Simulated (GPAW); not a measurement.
## WGe2N4 monolayer: work function by functional and basis

Wanted: work functions and dipole of WGe2N4 monolayer, with the cost of each level. Where a layer proves gapped, the work function hangs on where the smearing puts the Fermi level, and the band edges take its place.

Main program and level: GPAW 26.7.0; GPAW, PAW setups; layer in a repeated cell with vacuum, relaxation of atoms and in-plane cell, in the first sound run; inputs show where later runs differ.

### Step 1. The structure

The cell holds 7 atoms: 4 N, 2 Ge and 1 W. Its edges and angles: a = 3.020 Å, b = 3.020 Å, c = 25.364 Å, α = 90.0°, β = 90.0°, γ = 120.0°. Vacuum lies along c.

### Step 2. Relaxing the atoms

The atoms are relaxed first, since the surface dipole, and with it the work function, follows the positions of the outer layers.

run.py

```python
import json
import numpy as np
from ase import Atoms
from ase.filters import FrechetCellFilter
from ase.optimize import BFGS
from gpaw import GPAW, PW

slab = Atoms(
    ['N', 'Ge', 'N', 'W', 'N', 'Ge', 'N'],
    positions=[
        [0.00000, 0.00000, 9.00000],
        [-0.00000, 1.74360, 9.58776],
        [-0.00000, 1.74360, 11.42776],
        [0.00000, 0.00000, 12.68226],
        [-0.00000, 1.74360, 13.93676],
        [-0.00000, 1.74360, 15.77676],
        [0.00000, 0.00000, 16.36453]],
    cell=[[3.02, 0.0, 0.0], [-1.51, 2.6154, 0.0], [0.0, 0.0, 25.3645]],
    pbc=[True, True, True])

slab.calc = GPAW(mode=PW(600), xc='PBE', kpts={'size': (12, 12, 1), 'gamma': True},
                 occupations={'name': 'fermi-dirac', 'width': 0.05}, nbands='200%',
                 convergence={'density': 1e-05}, maxiter=200,
                 symmetry={'tolerance': 1e-3}, txt='slab.txt')
result = {}
# The in-plane cell is free; stress needs a cell that repeats along all three vectors
path = []
opt = BFGS(FrechetCellFilter(slab, mask=[1, 1, 0, 0, 0, 1]), maxstep=0.2)
opt.attach(lambda: path.append((slab.get_potential_energy(), slab.positions.tolist(), slab.get_forces().tolist())))
result['relaxed'] = bool(opt.run(fmax=0.02, steps=45))
result['path'] = path
result['cell'] = slab.cell.tolist()
print('in-plane lattice', slab.cell.cellpar().round(4)[[0, 1, 5]])
energy = slab.get_potential_energy()
fermi = slab.calc.get_fermi_level()
v = slab.calc.get_electrostatic_potential().mean((0, 1)) - fermi
n = slab.calc.get_pseudo_density().mean((0, 1))
L = slab.cell[2, 2]
z = np.arange(len(v)) * L / len(v)
low, high = slab.positions[:, 2].min(), slab.positions[:, 2].max()
below, above = np.interp([low - 6.8, high + 6.8], z, v)
slopes = [np.interp(x, z, np.gradient(v, z)) for x in (low - 6.8, high + 6.8)]
eps = np.array([[slab.calc.get_eigenvalues(k, s) for k in range(len(slab.calc.get_ibz_k_points()))]
                for s in range(slab.calc.get_number_of_spins())]) - fermi
top, bottom = eps[eps < 0].max(), eps[eps > 0].min()
dipole = slab.get_dipole_moment()[2]
print(f'energy {energy:.4f} eV, Fermi level {fermi:.4f} eV, dipole {dipole:.5f} e A')
print(f'potential 6.8 A off the faces, from the Fermi level: lower {below:.4f} eV, upper {above:.4f} eV')
print(f'slope of the potential there: lower {slopes[0]:.5f}, upper {slopes[1]:.5f} eV/A')
print(f'nearest levels on the mesh: {top:.4f} and {bottom:.4f} eV')
print('magnetic moment', round(slab.get_magnetic_moment(), 3))
result.update(energy=energy, fermi=fermi, dipole=dipole, below=below, above=above, slopes=slopes, edges=[top, bottom],
              z=z.tolist(), v=v.tolist(), n=n.tolist(), positions=slab.positions.tolist(),
              forces=slab.get_forces(apply_constraint=False).tolist(), moments=slab.get_magnetic_moments().tolist())
json.dump(result, open('result.json', 'w'))
```

Started as:

```sh
$ OMP_NUM_THREADS=1 OPENBLAS_NUM_THREADS=1 python run.py
```

What it wrote:

```text
Step          Energy          fmax
BFGS:    0      -54.962135        1.789818
BFGS:    1      -55.035951        0.691313
BFGS:    2      -55.060865        0.443252
BFGS:    3      -55.064299        0.357379
BFGS:    4      -55.062900        0.307941
BFGS:    5      -55.056140        0.384186
BFGS:    6      -55.044546        0.389432
BFGS:    7      -55.035623        0.206269
BFGS:    8      -55.033338        0.062261
BFGS:    9      -55.034359        0.057229
BFGS:   10      -55.038119        0.052780
BFGS:   11      -55.041031        0.042837
BFGS:   12      -55.042616        0.022273
BFGS:   13      -55.041598        0.003987
in-plane lattice [  2.9835   2.9835 120.    ]
energy -55.0416 eV, Fermi level 1.4244 eV, dipole 0.00205 e A
potential 6.8 A off the faces, from the Fermi level: lower 4.7399 eV, upper 4.7382 eV
slope of the potential there: lower -0.00031, upper 0.00115 eV/A
nearest levels on the mesh: -0.8917 and 0.8335 eV
magnetic moment 0.0
```

Elapsed: 40 min, on 1 thread of Arm Neoverse N1, shared host; peak memory 0.9 GiB.

This step gave:

```yaml
dipole_along_the_normal: 0.002053 e·Å
levels_nearest_the_fermi_level_on_the_mesh: -0.8917, 0.8335 eV from the Fermi level
```

The electrostatic potential energy of an electron (without an applied field's), less the Fermi level, planar mean oscillates, so the rows of the table below give means over windows of 1.06 Å about each position, cut where the curve ends. Its maxima inside the range that stand out by 2 % of the span (Å: eV): 10.7: -0.449, 11.8: -9.53, 13.6: -9.53, 14.6: -0.452. Its minima: 9.5: -24.3, 11.4: -13.3, 12.7: -28.6, 13.9: -13.3, 15.9: -24.4.

The electrostatic potential energy of an electron (without an applied field's), less the Fermi level, planar mean by z; means over each step:

```tsv
z (Å)	electrostatic potential energy of an electron (without an applied field's), less the Fermi level, planar mean (eV)
0.53	4.74
1.59	4.74
2.65	4.74
3.71	4.74
4.77	4.74
5.83	4.73
6.89	4.67
7.95	2.30
9.01	-18.1
10.07	-11.6
11.13	-6.12
12.19	-17.7
13.25	-16.5
14.31	-5.39
15.37	-13.2
16.43	-16.6
17.49	2.83
18.55	4.68
19.61	4.73
20.67	4.73
21.73	4.74
22.79	4.74
23.85	4.74
24.91	4.74
```

Table of pseudo valence density, planar mean by z:

```tsv
z (Å)	pseudo valence density, planar mean (e/Å³)
6	1.4e-4
7	0.00382
8	0.117
9	0.877
10	0.310
11	0.438
12	0.699
13	1.17
14	0.704
15	0.226
16	0.470
17	0.372
18	0.0129
19	4.7e-4
20	1.9e-5
```

The relaxation lowered the energy of the cell by 0.0795 eV (energies extrapolated to zero smearing; the optimiser's log prints free energies). The largest force left on a free atom is 0.0040 eV/Å.

### Step 3. Plane waves, PBE

With the geometry fixed, the planar mean of the potential gives the vacuum level on each side.

This step: GPAW, PAW setups; slab in vacuum (GPAW 26.7.0).

The cell differs from the one that the last finished run ended in (c 25.364 → 25.595 Å).

Changes to run.py since step 2:

```diff
@@ -3,4 +3,2 @@
 from ase import Atoms
-from ase.filters import FrechetCellFilter
-from ase.optimize import BFGS
 from gpaw import GPAW, PW
@@ -11,24 +9,17 @@
         [0.00000, 0.00000, 9.00000],
-        [-0.00000, 1.74360, 9.58776],
-        [-0.00000, 1.74360, 11.42776],
-        [0.00000, 0.00000, 12.68226],
-        [-0.00000, 1.74360, 13.93676],
-        [-0.00000, 1.74360, 15.77676],
-        [0.00000, 0.00000, 16.36453]],
-    cell=[[3.02, 0.0, 0.0], [-1.51, 2.6154, 0.0], [0.0, 0.0, 25.3645]],
-    pbc=[True, True, True])
+        [0.00000, 1.72251, 9.67116],
+        [0.00000, 1.72251, 11.56526],
+        [-0.00000, -0.00000, 12.79728],
+        [-0.00000, 1.72251, 14.02929],
+        [0.00000, 1.72251, 15.92340],
+        [0.00000, -0.00000, 16.59456]],
+    cell=[[2.98348, -0.0, 0.0], [-1.49174, 2.58377, 0.0], [0.0, 0.0, 25.5946]],
+    pbc=[True, True, False])
 
-slab.calc = GPAW(mode=PW(600), xc='PBE', kpts={'size': (12, 12, 1), 'gamma': True},
+slab.calc = GPAW(mode=PW(500), xc='PBE', kpts={'size': (12, 12, 1), 'gamma': True},
                  occupations={'name': 'fermi-dirac', 'width': 0.05}, nbands='200%',
                  convergence={'density': 1e-05}, maxiter=200,
+                 poissonsolver={'dipolelayer': 'xy'},
                  symmetry={'tolerance': 1e-3}, txt='slab.txt')
 result = {}
-# The in-plane cell is free; stress needs a cell that repeats along all three vectors
-path = []
-opt = BFGS(FrechetCellFilter(slab, mask=[1, 1, 0, 0, 0, 1]), maxstep=0.2)
-opt.attach(lambda: path.append((slab.get_potential_energy(), slab.positions.tolist(), slab.get_forces().tolist())))
-result['relaxed'] = bool(opt.run(fmax=0.02, steps=45))
-result['path'] = path
-result['cell'] = slab.cell.tolist()
-print('in-plane lattice', slab.cell.cellpar().round(4)[[0, 1, 5]])
 energy = slab.get_potential_energy()
```

What it wrote:

```text
energy -53.3784 eV, Fermi level 1.3926 eV, dipole 0.00077 e A
potential 6.8 A off the faces, from the Fermi level: lower 4.7059 eV, upper 4.7260 eV
slope of the potential there: lower -0.00064, upper 0.00064 eV/A
nearest levels on the mesh: -0.8941 and 0.8368 eV
magnetic moment 0.0
```

Run time: 2.3 min. Hardware: 1 thread; peak memory 0.28 GiB.

This step gave:

```
dipole along the normal                    : 7.65e-4 e·Å
levels nearest the Fermi level on the mesh : -0.8941, 0.8368 eV from the Fermi level
upper work function                        : 4.726 eV
lower work function                        : 4.706 eV
upper ionisation energy                    : 5.620 eV
```

The electrostatic potential energy of an electron (without an applied field's), less the Fermi level, planar mean oscillates, so the rows of the table below give means over windows of 1.04 Å about each position, cut where the curve ends. Its maxima inside the range that stand out by 2 % of the span (Å: eV): 10.9: -0.489, 11.9: -9.49, 13.7: -9.49, 14.7: -0.480. Its minima: 9.7: -24.3, 11.6: -13.4, 12.8: -28.6, 14.0: -13.4, 15.9: -24.2.

Table of electrostatic potential energy of an electron (without an applied field's), less the Fermi level, planar mean by z; means over each step:

```tsv
z (Å)	electrostatic potential energy of an electron (without an applied field's), less the Fermi level, planar mean (eV)
0.52	4.71
1.56	4.71
2.60	4.71
3.64	4.70
4.68	4.70
5.72	4.70
6.76	4.67
7.80	3.71
8.84	-12.1
9.88	-17.6
10.92	-3.14
11.96	-13.0
13.00	-22.1
14.04	-8.95
15.08	-5.11
16.12	-21.5
17.16	-3.04
18.20	4.46
19.24	4.71
20.28	4.72
21.32	4.72
22.36	4.72
23.40	4.73
24.44	4.73
25.48	4.72
```

Pseudo valence density, planar mean against z:

```tsv
z (Å)	pseudo valence density, planar mean (e/Å³)
6.0	1.0e-4
6.5	5.2e-4
7.0	0.00261
7.5	0.0143
8.0	0.0785
8.5	0.393
9.0	0.837
9.5	0.431
10.0	0.285
10.5	0.227
11.0	0.345
11.5	0.710
12.0	0.712
12.5	1.22
13.0	1.42
13.5	0.699
14.0	0.745
14.5	0.423
15.0	0.218
15.5	0.310
16.0	0.284
16.5	0.879
17.0	0.499
17.5	0.109
18.0	0.0191
18.5	0.00367
19.0	7.0e-4
19.5	1.3e-4
```

Force by atom:

```tsv
atom	x (eV/Å)	y (eV/Å)	z (eV/Å)	size
N1	0.0000	0.0000	-0.0262	0.0262
Ge2	0.0000	0.0000	0.0654	0.0654
N3	0.0000	0.0000	-0.0626	0.0626
W4	0.0000	0.0000	0.0000	0.0000
N5	0.0000	0.0000	0.0626	0.0626
Ge6	0.0000	0.0000	-0.0654	0.0654
N7	0.0000	0.0000	0.0262	0.0262
```

The layer is gapped, so the Fermi level lies somewhere inside the gap, set by smearing and numerics, and these work functions are no property of the material; the band edges below the vacuum level are. The potential is flat to 6.4e-4 eV/Å where it is read, so the vacuum is wide enough.

### Step 4. Self-consistent run: xc = "revPBE"

The same geometry under revPBE, to see how far the functional moves the levels against the vacuum.

Changes to run.py since step 3:

```diff
@@ -18,3 +18,3 @@
 
-slab.calc = GPAW(mode=PW(500), xc='PBE', kpts={'size': (12, 12, 1), 'gamma': True},
+slab.calc = GPAW(mode=PW(500), xc='revPBE', kpts={'size': (12, 12, 1), 'gamma': True},
                  occupations={'name': 'fermi-dirac', 'width': 0.05}, nbands='200%',
```

What it wrote:

```text
energy -50.8440 eV, Fermi level 1.5176 eV, dipole 0.00076 e A
potential 6.8 A off the faces, from the Fermi level: lower 4.5620 eV, upper 4.5821 eV
slope of the potential there: lower -0.00064, upper 0.00064 eV/A
nearest levels on the mesh: -0.8926 and 0.8353 eV
magnetic moment 0.0
```

Elapsed: 2.3 min, on 1 thread; peak memory 0.28 GiB.

Numbers from this step:

```yaml
dipole_along_the_normal: 7.60e-4 e·Å
levels_nearest_the_fermi_level_on_the_mesh: -0.8926, 0.8353 eV from the Fermi level
upper_work_function: 4.582 eV
lower_work_function: 4.562 eV
upper_ionisation_energy: 5.475 eV
```

The electrostatic potential energy of an electron (without an applied field's), less the Fermi level, planar mean oscillates, so the rows of the table below give means over windows of 1.04 Å about each position, cut where the curve ends. Its maxima inside the range that stand out by 2 % of the span (Å: eV): 10.9: -0.581, 11.9: -9.57, 13.7: -9.57, 14.7: -0.572. Its minima: 9.7: -24.4, 11.6: -13.5, 12.8: -28.7, 14.0: -13.4, 15.9: -24.3.

Electrostatic potential energy of an electron (without an applied field's), less the Fermi level, planar mean against z; means over each step:

```tsv
z (Å)	electrostatic potential energy of an electron (without an applied field's), less the Fermi level, planar mean (eV)
0.52	4.56
1.56	4.56
2.60	4.56
3.64	4.56
4.68	4.56
5.72	4.56
6.76	4.52
7.80	3.58
8.84	-12.3
9.88	-17.7
10.92	-3.24
11.96	-13.1
13.00	-22.1
14.04	-9.03
15.08	-5.21
16.12	-21.6
17.16	-3.15
18.20	4.32
19.24	4.57
20.28	4.58
21.32	4.58
22.36	4.58
23.40	4.58
24.44	4.58
25.48	4.58
```

Table of pseudo valence density, planar mean by z:

```tsv
z (Å)	pseudo valence density, planar mean (e/Å³)
6	1.1e-4
7	0.00257
8	0.0781
9	0.837
10	0.285
11	0.345
12	0.712
13	1.42
14	0.744
15	0.217
16	0.286
17	0.500
18	0.0188
19	7.0e-4
20	3.0e-5
```

Force by atom:

```tsv
atom	x (eV/Å)	y (eV/Å)	z (eV/Å)	size
N1	0.000	0.000	-0.200	0.200
Ge2	0.000	0.000	0.095	0.095
N3	0.000	0.000	-0.144	0.144
W4	0.000	0.000	0.000	0.000
N5	0.000	0.000	0.144	0.144
Ge6	0.000	0.000	-0.095	0.095
N7	0.000	0.000	0.200	0.200
```

The highest filled level lies 0.893 eV under the Fermi level, so the ionisation energy from the upper face is 4.582 + 0.893 = 5.475 eV, against 5.620 eV in the base run.

### Step 5. Self-consistent run: xc = "vdW-DF2"

The same geometry under vdW-DF2, to see how far the functional moves the levels against the vacuum (the van der Waals functionals take revPBE setups).

Changes to run.py since step 4:

```diff
@@ -18,3 +18,3 @@
 
-slab.calc = GPAW(mode=PW(500), xc='revPBE', kpts={'size': (12, 12, 1), 'gamma': True},
+slab.calc = GPAW(mode=PW(500), xc='vdW-DF2', kpts={'size': (12, 12, 1), 'gamma': True},
                  occupations={'name': 'fermi-dirac', 'width': 0.05}, nbands='200%',
```

What it wrote:

```text
energy -360.6725 eV, Fermi level 0.5607 eV, dipole 0.00076 e A
potential 6.8 A off the faces, from the Fermi level: lower 5.7429 eV, upper 5.7630 eV
slope of the potential there: lower -0.00087, upper 0.00087 eV/A
nearest levels on the mesh: -0.4182 and 0.3364 eV
magnetic moment 0.0
```

The job ended after 2.7 min (1 thread; peak memory 0.45 GiB).

Numbers from this step:

* dipole along the normal: 7.61e-4 e·Å
* levels nearest the Fermi level on the mesh: -0.4182, 0.3364 eV from the Fermi level
* upper work function: 5.763 eV
* lower work function: 5.743 eV
* upper ionisation energy: 6.181 eV

The highest filled level lies 0.418 eV under the Fermi level, so the ionisation energy from the upper face is 5.763 + 0.418 = 6.181 eV, against 5.620 eV in the base run. The gap on the mesh falls from 1.73 to 0.755 eV, more than a change of this kind should bring; an empty state of the vacuum under the conduction band is the likely cause.

### Step 6. OptPBE vdW: xc = "optPBE-vdW"

The same geometry under optPBE-vdW, to see how far the functional moves the levels against the vacuum (the van der Waals functionals take revPBE setups).

Changes to run.py since step 5:

```diff
@@ -18,3 +18,3 @@
 
-slab.calc = GPAW(mode=PW(500), xc='vdW-DF2', kpts={'size': (12, 12, 1), 'gamma': True},
+slab.calc = GPAW(mode=PW(500), xc='optPBE-vdW', kpts={'size': (12, 12, 1), 'gamma': True},
                  occupations={'name': 'fermi-dirac', 'width': 0.05}, nbands='200%',
```

What it wrote:

```text
energy -100.1742 eV, Fermi level 1.1845 eV, dipole 0.00076 e A
potential 6.8 A off the faces, from the Fermi level: lower 4.9964 eV, upper 5.0165 eV
slope of the potential there: lower -0.00065, upper 0.00065 eV/A
nearest levels on the mesh: -0.8920 and 0.8355 eV
magnetic moment 0.0
```

The job ended after 2.7 min (1 thread; peak memory 0.45 GiB).

Numbers from this step:

* levels nearest the Fermi level on the mesh: -0.8920, 0.8355 eV from the Fermi level
* upper work function: 5.016 eV
* lower work function: 4.996 eV
* upper ionisation energy: 5.909 eV

The highest filled level lies 0.892 eV under the Fermi level, so the ionisation energy from the upper face is 5.016 + 0.892 = 5.909 eV, against 5.620 eV in the base run.

### Step 7. Self-consistent run: xc = "LDA"

The same geometry under LDA, to see how far the functional moves the levels against the vacuum.

Changes to run.py since step 6:

```diff
@@ -18,3 +18,3 @@
 
-slab.calc = GPAW(mode=PW(500), xc='optPBE-vdW', kpts={'size': (12, 12, 1), 'gamma': True},
+slab.calc = GPAW(mode=PW(500), xc='LDA', kpts={'size': (12, 12, 1), 'gamma': True},
                  occupations={'name': 'fermi-dirac', 'width': 0.05}, nbands='200%',
```

What it wrote:

```text
energy -59.9527 eV, Fermi level 1.0155 eV, dipole 0.00078 e A
potential 6.8 A off the faces, from the Fermi level: lower 5.0931 eV, upper 5.1132 eV
slope of the potential there: lower -0.00066, upper 0.00066 eV/A
nearest levels on the mesh: -0.8909 and 0.8338 eV
magnetic moment 0.0
```

Elapsed: 2.2 min, on 1 thread; peak memory 0.28 GiB.

Numbers from this step:

- dipole along the normal: 7.83e-4 e·Å
- levels nearest the Fermi level on the mesh: -0.8909, 0.8338 eV from the Fermi level
- upper work function: 5.113 eV
- lower work function: 5.093 eV
- upper ionisation energy: 6.004 eV

The electrostatic potential energy of an electron (without an applied field's), less the Fermi level, planar mean oscillates, so the rows of the table below give means over windows of 1.04 Å about each position, cut where the curve ends. Its maxima inside the range that stand out by 2 % of the span (Å: eV): 10.9: -0.139, 11.9: -9.16, 13.7: -9.15, 14.7: -0.130. Its minima: 9.7: -23.9, 11.6: -13.1, 12.8: -28.2, 14.0: -13.1, 15.9: -23.9.

Table of electrostatic potential energy of an electron (without an applied field's), less the Fermi level, planar mean by z; means over each step:

```tsv
z (Å)	electrostatic potential energy of an electron (without an applied field's), less the Fermi level, planar mean (eV)
0.52	5.10
1.56	5.09
2.60	5.09
3.64	5.09
4.68	5.09
5.72	5.09
6.76	5.05
7.80	4.09
8.84	-11.8
9.88	-17.2
10.92	-2.79
11.96	-12.7
13.00	-21.7
14.04	-8.64
15.08	-4.70
16.12	-21.2
17.16	-2.70
18.20	4.85
19.24	5.10
20.28	5.11
21.32	5.11
22.36	5.11
23.40	5.11
24.44	5.11
25.48	5.11
```

The highest filled level lies 0.891 eV under the Fermi level, so the ionisation energy from the upper face is 5.113 + 0.891 = 6.004 eV, against 5.620 eV in the base run.

### Step 8. Self-consistent run: xc = "RPBE"

The same geometry under RPBE, to see how far the functional moves the levels against the vacuum.

Changes to run.py since step 7:

```diff
@@ -18,3 +18,3 @@
 
-slab.calc = GPAW(mode=PW(500), xc='LDA', kpts={'size': (12, 12, 1), 'gamma': True},
+slab.calc = GPAW(mode=PW(500), xc='RPBE', kpts={'size': (12, 12, 1), 'gamma': True},
                  occupations={'name': 'fermi-dirac', 'width': 0.05}, nbands='200%',
```

What it wrote:

```text
energy -50.3797 eV, Fermi level 1.5365 eV, dipole 0.00076 e A
potential 6.8 A off the faces, from the Fermi level: lower 4.5517 eV, upper 4.5718 eV
slope of the potential there: lower -0.00064, upper 0.00064 eV/A
nearest levels on the mesh: -0.8929 and 0.8357 eV
magnetic moment 0.0
```

Elapsed: 2.3 min, on 1 thread; peak memory 0.28 GiB.

Numbers from this step:

| Quantity | Value |
| --- | --- |
| dipole along the normal | 7.59e-4 e·Å |
| levels nearest the Fermi level on the mesh | -0.8929, 0.8357 eV from the Fermi level |
| upper work function | 4.572 eV |
| lower work function | 4.552 eV |
| upper ionisation energy | 5.465 eV |

The highest filled level lies 0.893 eV under the Fermi level, so the ionisation energy from the upper face is 4.572 + 0.893 = 5.465 eV, against 5.620 eV in the base run.

(Continued in part 2 of 2.)

[Logs are printed without paths, hosts, clocks, repeated set-up lines and the standing remarks that a program may print on its own settings, such as how far it seeks lower states.]

[Hosts, paths, dates, database ids (printed as entryN), source tags and the programs' standing remarks are cut or masked in the printed files.]
